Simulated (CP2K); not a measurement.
## NEXAFS of acetyl chloride from linear-response TDDFT

Where do the core excitations of acetyl chloride lie (C K and Cl L₂,₃ edges), and which settings decide that?

Calculated with CP2K 2026.2; linear-response TDDFT with core-valence separation, all-electron GAPW.

### Step 1. The starting structure

Bond lengths: C1–C2 1.505 Å, C2–Cl3 1.738 Å, C2–O4 1.228 Å, C1–H5 1.093 Å, C1–H6 1.093 Å, C1–H7 1.094 Å. Angles: C1–C2–Cl3 112.1°, C1–C2–O4 121.7°, Cl3–C2–O4 126.2°, C2–C1–H5 110.0°, C2–C1–H6 110.0°, C2–C1–H7 109.5°, H5–C1–H6 110.2°, H5–C1–H7 108.5°, H6–C1–H7 108.6°.

### Step 2. Relaxing the start structure

The start structure is a rough guess, built from the bonding pattern.

The input, run.inp:

```
&GLOBAL
  PROJECT mol
  RUN_TYPE GEO_OPT
  PRINT_LEVEL LOW
  PREFERRED_DIAG_LIBRARY SCALAPACK
&END GLOBAL
&MOTION
  &GEO_OPT
    OPTIMIZER BFGS
    MAX_ITER 60
    MAX_FORCE 6.0E-4
    MAX_DR 6.0E-3
    RMS_DR 3.0E-3
  &END GEO_OPT
&END MOTION
&FORCE_EVAL
  &DFT
    BASIS_SET_FILE_NAME BASIS_MOLOPT_UZH
    POTENTIAL_FILE_NAME POTENTIAL_UZH
    CHARGE 0
    &MGRID
      CUTOFF 320
      REL_CUTOFF 40
    &END MGRID
    &SCF
      EPS_SCF 1.0E-6
      MAX_SCF 60
    &END SCF
    &XC
      &XC_FUNCTIONAL PBE
      &END XC_FUNCTIONAL
    &END XC
  &END DFT
  &SUBSYS
    &CELL
      ABC 11 11 11
      PERIODIC XYZ
    &END CELL
    &TOPOLOGY
      &CENTER_COORDINATES
      &END CENTER_COORDINATES
    &END TOPOLOGY
    &COORD
      C    -0.643600   -0.203500   -0.035100
      C     0.736300    0.396400   -0.026700
      Cl    1.918500   -0.691600    0.634900
      O     0.950200    1.528700   -0.449800
      H    -0.955400   -0.438200    0.986100
      H    -0.654600   -1.106800   -0.650800
      H    -1.351400    0.515000   -0.458600
    &END COORD
    &KIND C
      BASIS_SET TZV2P-MOLOPT-PBE-GTH-q4
      POTENTIAL GTH-PBE-q4
    &END KIND
    &KIND Cl
      BASIS_SET TZV2P-MOLOPT-PBE-GTH-q7
      POTENTIAL GTH-PBE-q7
    &END KIND
    &KIND O
      BASIS_SET TZV2P-MOLOPT-PBE-GTH-q6
      POTENTIAL GTH-PBE-q6
    &END KIND
    &KIND H
      BASIS_SET TZV2P-MOLOPT-PBE-GTH-q1
      POTENTIAL GTH-PBE-q1
    &END KIND
  &END SUBSYS
&END FORCE_EVAL
```

The run is started by

```console
> OMP_NUM_THREADS=2 cp2k.psmp -i run.inp -o run.out
```

Numbers of over 12 decimals in the logs are rounded to 6 here.

Output:

```text
 [... set-up and first SCF ...]
    14 DIIS/Diag.  0.12E-05    1.3     0.00000068       -44.1710917081 -1.29E-11
  *** SCF run converged in    14 steps ***
  Electronic density on regular grids:        -24.0000000349       -0.0000000349
  Core density on regular grids:               23.9999999984       -0.0000000016
  Total charge density on r-space grids:       -0.0000000364
  Total charge density g-space grids:          -0.0000000364
  Overlap energy of the core charge distribution:               1.18815e-06
[...]
Total charge density on r-space grids:        0.0000000880
  Total charge density g-space grids:           0.0000000880
  Overlap energy of the core charge distribution:               1.45555e-06
  Self energy of the core charge distribution:               -106.125687
  Core Hamiltonian energy:                                     29.276977
  Hartree energy:                                              43.576770
  Exchange-correlation energy:                                -10.904007
  Total energy:                                               -44.175946
 ENERGY| Total FORCE_EVAL ( QS ) energy [hartree]            -44.175946
```

Run time: 2.8 min. Hardware: 2 threads of Intel Xeon Platinum 8259CL at 2.50GHz (Skylake/Cascade Lake), shared host; peak memory 0.73 GiB; 4.7 min of CPU time.

The optimisation converged. Bond lengths (Å): C1–C2 1.499, C2–Cl3 1.824, C2–O4 1.197, C–H 1.095 to 1.098.

### Step 3. C K edge, PBEh(45%), aug-pc-1

One atom of each bonding pattern is excited: C1 (bonded to C and 3 H) and C2 (bonded to C, Cl and O).

The input, run.inp:

```
&GLOBAL
  PROJECT mol
  RUN_TYPE ENERGY
  PRINT_LEVEL LOW
  PREFERRED_DIAG_LIBRARY SCALAPACK
&END GLOBAL
&FORCE_EVAL
  &DFT
    BASIS_SET_FILE_NAME EMSL_BASIS_SETS
    POTENTIAL_FILE_NAME POTENTIAL
    AUTO_BASIS RI_XAS MEDIUM
    CHARGE 0
    &MGRID
      CUTOFF 300
      REL_CUTOFF 50
      NGRIDS 5
    &END MGRID
    &QS
      METHOD GAPW
    &END QS
    &POISSON
      PERIODIC NONE
      PSOLVER WAVELET
    &END POISSON
    &SCF
      SCF_GUESS ATOMIC
      EPS_SCF 1.0E-07
      MAX_SCF 60
    &END SCF
    &XC
      &XC_FUNCTIONAL
        &HYB_GGA_XC_PBEH
          _BETA 0.45
        &END HYB_GGA_XC_PBEH
      &END XC_FUNCTIONAL
      &HF
        FRACTION 0.45
        &MEMORY
          MAX_MEMORY 3600
        &END MEMORY
      &END HF
    &END XC
    &XAS_TDP
      &DONOR_STATES
        DEFINE_EXCITED BY_INDEX
        ATOM_LIST 1 2
        STATE_TYPES 1s 1s
        N_SEARCH 8
        LOCALIZE
      &END DONOR_STATES
      TAMM_DANCOFF T
      N_EXCITED 30
      GRID C 150 200
      &KERNEL
        RI_REGION 3
        &XC_FUNCTIONAL
          &HYB_GGA_XC_PBEH
            _BETA 0.45
          &END HYB_GGA_XC_PBEH
        &END XC_FUNCTIONAL
        &EXACT_EXCHANGE
          FRACTION 0.45
        &END EXACT_EXCHANGE
      &END KERNEL
    &END XAS_TDP
    &LOCALIZE
    &END LOCALIZE
  &END DFT
  &SUBSYS
    &CELL
      ABC 12 12 12
      PERIODIC NONE
    &END CELL
    &TOPOLOGY
      &CENTER_COORDINATES
      &END CENTER_COORDINATES
    &END TOPOLOGY
    &COORD
      C    -0.669987   -0.187880   -0.037636
      C     0.698268    0.424474   -0.056788
      Cl    1.955460   -0.688276    0.655215
      O     1.014568    1.502394   -0.471450
      H    -0.945132   -0.454465    0.990895
      H    -0.661814   -1.117267   -0.622399
      H    -1.391363    0.521020   -0.457837
    &END COORD
    &KIND C
      BASIS_SET aug-pc-1
      POTENTIAL ALL
    &END KIND
    &KIND Cl
      BASIS_SET aug-pc-1
      POTENTIAL ALL
    &END KIND
    &KIND O
      BASIS_SET aug-pc-1
      POTENTIAL ALL
    &END KIND
    &KIND H
      BASIS_SET aug-pc-1
      POTENTIAL ALL
    &END KIND
  &END SUBSYS
&END FORCE_EVAL
```

Output:

```text
[banner, memory and clock lines left out]
 [... set-up lines ...]
 [... banner ...]
 TOTAL NUMBERS AND MAXIMUM NUMBERS
  Total number of            - Atomic kinds:                                   4
                             - Atoms:                                          7
                             - Shell sets:                                    47
                             - Shells:                                        53
                             - Primitive Cartesian functions:                 89
                             - Cartesian basis functions:                    131
                             - Spherical basis functions:                    123
  Maximum angular momentum of the orbital basis functions:                     2
 SCF PARAMETERS         Density guess:                                    ATOMIC
                        max_scf:                                              60
                        max_scf_history:                                       0
                        max_diis:                                              4
                        eps_scf:                                        1.00E-07
                        eps_scf_history:                                0.00E+00
                        eps_diis:                                       1.00E-01
                        eps_eigval:                                     1.00E-05
                        level_shift [a.u.]:                             0.000000
                        Mixing method:                           DIRECT_P_MIXING
                        No outer SCF
 Extrapolation method: initial_guess
 Number of electrons:                                                         40
 Number of occupied orbitals:                                                 20
 Number of molecular orbitals:                                                20
 Number of orbital functions:                                                123
 Number of independent orbital functions:                                    123
 SCF WAVEFUNCTION OPTIMIZATION
  Step     Update method      Time    Convergence         Total energy    Change
     1 P_Mix/Diag. 0.40E+00   10.5     0.47746993      -613.8330590443 -6.14E+02
     2 P_Mix/Diag. 0.40E+00    2.8     0.31754651      -613.4412024154  3.92E-01
     3 P_Mix/Diag. 0.40E+00    2.7     0.18963246      -613.2769097743  1.64E-01
     4 P_Mix/Diag. 0.40E+00    2.7     0.11246651      -613.2050493343  7.19E-02
     5 P_Mix/Diag. 0.40E+00    2.7     0.06571286      -613.1718539741  3.32E-02
     6 DIIS/Diag.  0.45E-02    2.8     0.03524193      -613.1556217802  1.62E-02
     7 DIIS/Diag.  0.16E-02    2.8     0.00097396      -613.1368072933  1.88E-02
     8 DIIS/Diag.  0.78E-03    2.8     0.00113987      -613.1368114952 -4.20E-06
     9 DIIS/Diag.  0.91E-03    2.7     0.00047439      -613.1368128517 -1.36E-06
    10 DIIS/Diag.  0.27E-03    2.7     0.00014002      -613.1368134248 -5.73E-07
    11 DIIS/Diag.  0.42E-04    2.8     0.00002685      -613.1368134681 -4.33E-08
    12 DIIS/Diag.  0.87E-05    2.7     0.00000447      -613.1368134702 -2.08E-09
    13 DIIS/Diag.  0.26E-05    2.7     0.00000289      -613.1368134703 -6.38E-11
    14 DIIS/Diag.  0.15E-05    2.7     0.00000097      -613.1368134703 -1.19E-11
    15 DIIS/Diag.  0.19E-05    2.7     0.00000071      -613.1368134703 -9.09E-13
    16 DIIS/Diag.  0.38E-06    2.7     0.00000015      -613.1368134703 -2.27E-12
    17 DIIS/Diag.  0.10E-06    2.7     0.00000006      -613.1368134703  0.00E+00
  *** SCF run converged in    17 steps ***
  Electronic density on regular grids:        -27.4481994103       12.5518005897
  Core density on regular grids:               40.0000000000       -0.0000000000
  Hard and soft densities (Lebedev):         -187.3396229138     -174.7878226879
  Total Rho_soft + Rho1_hard - Rho1_soft      -39.9999996362
  Total charge density (r-space):               0.0000003638
  Total Rho_soft + Rho0_soft (g-space):        -0.0000003293
  Overlap energy of the core charge distribution:               4.92106e-06
  Self energy of the core charge distribution:               -334.209462
  Core Hamiltonian energy:                                   -285.413082
  Hartree energy:                                              99.291800
  Exchange-correlation energy:                                 -8.244584
  Hartree-Fock Exchange energy:                               -21.199729
  GAPW| Exc from hard and soft atomic rho1:                   -19.004323
  GAPW| local Eh = 1 center integrals:                        -44.357439
  Total energy:                                              -613.136813
  !===========================================================================!
  !                              XAS TDP                                      !
  !    Starting TDDFPT driven X-rays absorption spectroscopy calculations     !
  !===========================================================================!
  # Create and initialize the XAS_TDP environment
 LOCALIZE| The spread relative to a set of orbitals is computed
 LOCALIZE| Orbitals to be localized: Those with index between          1 and        8
 LOCALIZE| Spread defined by the Berry phase operator
 LOCALIZE| Optimal unitary transformation generated by Jacobi algorithm
  XAS_TDP| Reference calculation: Restricted Closed-Shell Kohn-Sham
  XAS_TDP| Tamm-Dancoff Approximation (TDA): On
  XAS_TDP| Transition Dipole Representation: VELOCITY
  XAS_TDP| EPS_PGF_XAS: 1.0E-05 (= EPS_PGF_ORB)
  XAS_TDP| EPS_FILTER: 1.0E-10
  XAS_TDP| Radial Grid(s) Info: Kind,  na,  nr
                                   C, 150, 200
  XAS_TDP| RI Region's Radius:  3.00 Ang
  XAS_TDP| XC Kernel Functional(s) used for the kernel:
 [... set-up lines ...]
  XAS_TDP| Exact Exchange Kernel: Yes
  EXACT_EXCHANGE| Scale: 0.450
  EXACT_EXCHANGE| Potential : Coulomb
  EXACT_EXCHANGE| EPS_SCREENING: 1.0E-08
  XAS_TDP| Overlap matrix occupation:  1.00
  # Localizing core orbitals for better identification
    Spread Functional     sum_in -w_i ln(|z_in|^2)    sum_in w_i(1-|z_in|^2)
                          sum_in w_i(1-|z_in|^2)/n
    Initial Spread (Berry) :                 1.1152847144        1.1125252968
                                             0.1390656621
    Localization by iterative Jacobi rotation
    Localization  for spin   1 converged in   2461 iterations
    Spread Functional     sum_in -w_i ln(|z_in|^2)    sum_in w_i(1-|z_in|^2)
                          sum_in w_i(1-|z_in|^2)/n
    Total Spread (Berry) :                   0.9371806607        0.9354300362
                                             0.1169287545
  # Diagonalize localized MOs wrt the KS matrix in the subspace of each excited
    atom for better donor state identification.
  # Assign the relevant subset of the    8  lowest energy MOs to excited atoms
                    Associated    Associated        Distance to   MO spread (Ang^2)
  Spin  MO index    atom index     atom kind    MO center (Ang)   -w_i ln(|z_ij|^2)
     1         3             2             C          7.594E-05           2.770E-02
     1         4             1             C          2.294E-05           2.774E-02
  # Integrating the xc kernel on the atomic grids ...
      Excited atom, natoms in RI_REGION:
                 1                    7
                 2                    7
  # Computing the RI 3-center Coulomb integrals ...
  # Computing the RI 3-center Exchange integrals for batch    1(/   1) of 2 atoms of kind: C
  # Start of calculations for donor state of type 1s for atom   1 of kind C
    The following localized MO(s) have been associated with the donor state(s)
    based on the overlap with the components of a minimal STO basis:
                                             Spin   MO index     overlap(sum)
                                                1          4          0.99567
    The next best overlap for spin 1 is 0.00000 for MO with index    1
    Mulliken population analysis retricted to the associated MO(s) yields:
                                                  Spin  MO index     charge
                                                     1         4      0.996
    Calculations done:
    First singlet XAS excitation energy (eV):                282.741703
  # Start of calculations for donor state of type 1s for atom   2 of kind C
    The following localized MO(s) have been associated with the donor state(s)
    based on the overlap with the components of a minimal STO basis:
                                             Spin   MO index     overlap(sum)
                                                1          3          0.99411
    The next best overlap for spin 1 is 0.00000 for MO with index    1
    Mulliken population analysis retricted to the associated MO(s) yields:
                                                  Spin  MO index     charge
                                                     1         3      0.994
    Calculations done:
    First singlet XAS excitation energy (eV):                282.795455
  !===========================================================================!
  !     End of TDDFPT driven X-rays absorption spectroscopy calculations      !
  !===========================================================================!
 ENERGY| Total FORCE_EVAL ( QS ) energy [hartree]           -613.136813
```

It took 69 s on 2 threads; peak memory 1.3 GiB.

123 basis functions. The leading line of an atom is its first one with 35 % of the strongest within 2.5 eV of its lowest line over the strength cut. The first lines with a strength over 0.0015, states within 0.01 eV together:

| atom | energy (eV) | states | strength, one atom |
| --- | --- | --- | --- |
| C1 (bonded to C and 3 H) | 284.24 | 1 | 0.0194 |
|  | 284.29 | 1 | 0.0040 |
|  | 285.19 | 1 | 0.0292 |
|  | 285.20 | 1 | 0.0278 |
|  | 286.49 | 1 | 0.0050 |
|  | 286.56 | 1 | 0.0072 |
|  | 286.89 | 1 | 0.0022 |
| C2 (bonded to C, Cl and O) | 282.80 | 1 | 0.0781 |
|  | 285.62 | 1 | 0.0593 |
|  | 289.55 | 1 | 0.0045 |
|  | 289.66 | 1 | 0.0015 |
|  | 290.40 | 1 | 0.0029 |
|  | 290.48 | 1 | 0.0044 |
|  | 290.56 | 1 | 0.0023 |

On this uncorrected scale the thresholds (GW2X ionisation energy less its shift, from the run below) lie at C1 286.8 and C2 290.4 eV; lines above them are discretised continuum.

Broadened with Gaussians of full width 0.5 eV, alike atoms added (oscillator strength per eV; rows of zeros left out):

| E (eV) | sum | C1 | C2 |
| --- | --- | --- | --- |
| 282.25 | 0.005 | 0.000 | 0.005 |
| 282.50 | 0.056 | 0.000 | 0.056 |
| 282.75 | 0.144 | 0.000 | 0.143 |
| 283.00 | 0.092 | 0.000 | 0.092 |
| 283.25 | 0.015 | 0.000 | 0.015 |
| 283.50 | 0.001 | 0.000 | 0.001 |
| 283.75 | 0.003 | 0.003 | 0.000 |
| 284.00 | 0.022 | 0.022 | 0.000 |
| 284.25 | 0.044 | 0.044 | 0.000 |
| 284.50 | 0.022 | 0.022 | 0.000 |
| 284.75 | 0.015 | 0.015 | 0.000 |
| 285.00 | 0.073 | 0.071 | 0.002 |
| 285.25 | 0.129 | 0.103 | 0.025 |
| 285.50 | 0.134 | 0.038 | 0.096 |
| 285.75 | 0.096 | 0.005 | 0.091 |
| 286.00 | 0.024 | 0.002 | 0.022 |
| 286.25 | 0.011 | 0.010 | 0.001 |
| 286.50 | 0.023 | 0.023 | 0.000 |
| 286.75 | 0.018 | 0.018 | 0.000 |
| 287.00 | 0.015 | 0.015 | 0.000 |
| 287.25 | 0.030 | 0.030 | 0.000 |
| 287.50 | 0.031 | 0.031 | 0.000 |
| 287.75 | 0.011 | 0.011 | 0.000 |
| 288.00 | 0.003 | 0.003 | 0.000 |
| 288.25 | 0.011 | 0.010 | 0.001 |
| 288.50 | 0.017 | 0.015 | 0.002 |
| 288.75 | 0.012 | 0.012 | 0.001 |
| 289.00 | 0.012 | 0.012 | 0.000 |
| 289.25 | 0.011 | 0.007 | 0.004 |
| 289.50 | 0.014 | 0.004 | 0.010 |
| 289.75 | 0.012 | 0.003 | 0.008 |
| 290.00 | 0.007 | 0.003 | 0.003 |
| 290.25 | 0.024 | 0.013 | 0.011 |
| 290.50 | 0.051 | 0.032 | 0.019 |
| 290.75 | 0.037 | 0.025 | 0.013 |
| 291.00 | 0.015 | 0.010 | 0.005 |
| 291.25 | 0.029 | 0.025 | 0.004 |
| 291.50 | 0.049 | 0.044 | 0.006 |
| 291.75 | 0.044 | 0.037 | 0.007 |

### Step 4. GW2X correction, C K edge

Changed: GW2X switched on. The orbitals of the earlier run with this functional and basis are copied in, so most of the SCF is skipped.

Changes to run.inp since step 3:

```diff
@@ -25,3 +25,3 @@
     &SCF
-      SCF_GUESS ATOMIC
+      SCF_GUESS RESTART
       EPS_SCF 1.0E-07
@@ -64,2 +64,4 @@
       &END KERNEL
+      &GW2X
+      &END GW2X
     &END XAS_TDP
```

Output:

```text
 [... SCF ...]
 Total energy:                                              -613.136813
 [...]
  # Start of calculations for donor state of type 1s for atom   1 of kind C
    The following localized MO(s) have been associated with the donor state(s)
    based on the overlap with the components of a minimal STO basis:
                                             Spin   MO index     overlap(sum)
                                                1          4          0.99567
    The next best overlap for spin 1 is 0.00000 for MO with index    1
    Mulliken population analysis retricted to the associated MO(s) yields:
                                                  Spin  MO index     charge
                                                     1         4      0.996
    - GW2X correction for donor MO with spin  1 and MO index    4:
                             iteration                convergence (eV)
                                     1                       11.479075
                                     2                        1.361200
                                     3                        0.009287
      Final GW2X shift for this donor MO (eV):   6.194497
    Calculations done:
    First singlet XAS excitation energy (eV):                288.936197
    Ionization potentials for XPS (GW2X):                    292.947736
  # Start of calculations for donor state of type 1s for atom   2 of kind C
    The following localized MO(s) have been associated with the donor state(s)
    based on the overlap with the components of a minimal STO basis:
                                             Spin   MO index     overlap(sum)
                                                1          3          0.99411
    The next best overlap for spin 1 is 0.00000 for MO with index    1
    Mulliken population analysis retricted to the associated MO(s) yields:
                                                  Spin  MO index     charge
                                                     1         3      0.994
    - GW2X correction for donor MO with spin  1 and MO index    3:
                             iteration                convergence (eV)
                                     1                       11.365652
                                     2                        1.481915
                                     3                        0.011831
                                     4                        0.000001
      Final GW2X shift for this donor MO (eV):   6.191936
    Calculations done:
    First singlet XAS excitation energy (eV):                288.987391
    Ionization potentials for XPS (GW2X):                    296.572675
  !===========================================================================!
  !     End of TDDFPT driven X-rays absorption spectroscopy calculations      !
  !===========================================================================!
 ENERGY| Total FORCE_EVAL ( QS ) energy [hartree]           -611.798686
```

It took 28 s on 2 threads; peak memory 1.3 GiB; 44 s of CPU time.

The closing ENERGY line (-611.799 Ha) differs from the SCF total energy (-613.137 Ha); it is printed after the GW2X step and isn't used here.

Against PBEh(45%) in aug-pc-1, the leading lines move by +6.19 eV (C1, to 290.43) and +6.19 eV (C2, to 288.99).

| atom | GW2X shift (eV) | core ionisation energy (eV) | leading line (eV) | term value (eV) |
| --- | --- | --- | --- | --- |
| C1 | 6.19 | 292.95 | 290.43 | 2.52 |
| C2 | 6.19 | 296.57 | 288.99 | 7.58 |

[end of part 1 of 3]

[Banner, clock and machine lines of the logs are left out without a mark of their own.]

[Logs are printed without paths, hosts, clocks, repeated set-up lines and the standing remarks that a program may print on its own settings, such as how far it seeks lower states.]

[Hosts, paths, dates, database ids (printed as entryN), source tags and the programs' standing remarks are cut or masked in the printed files.]
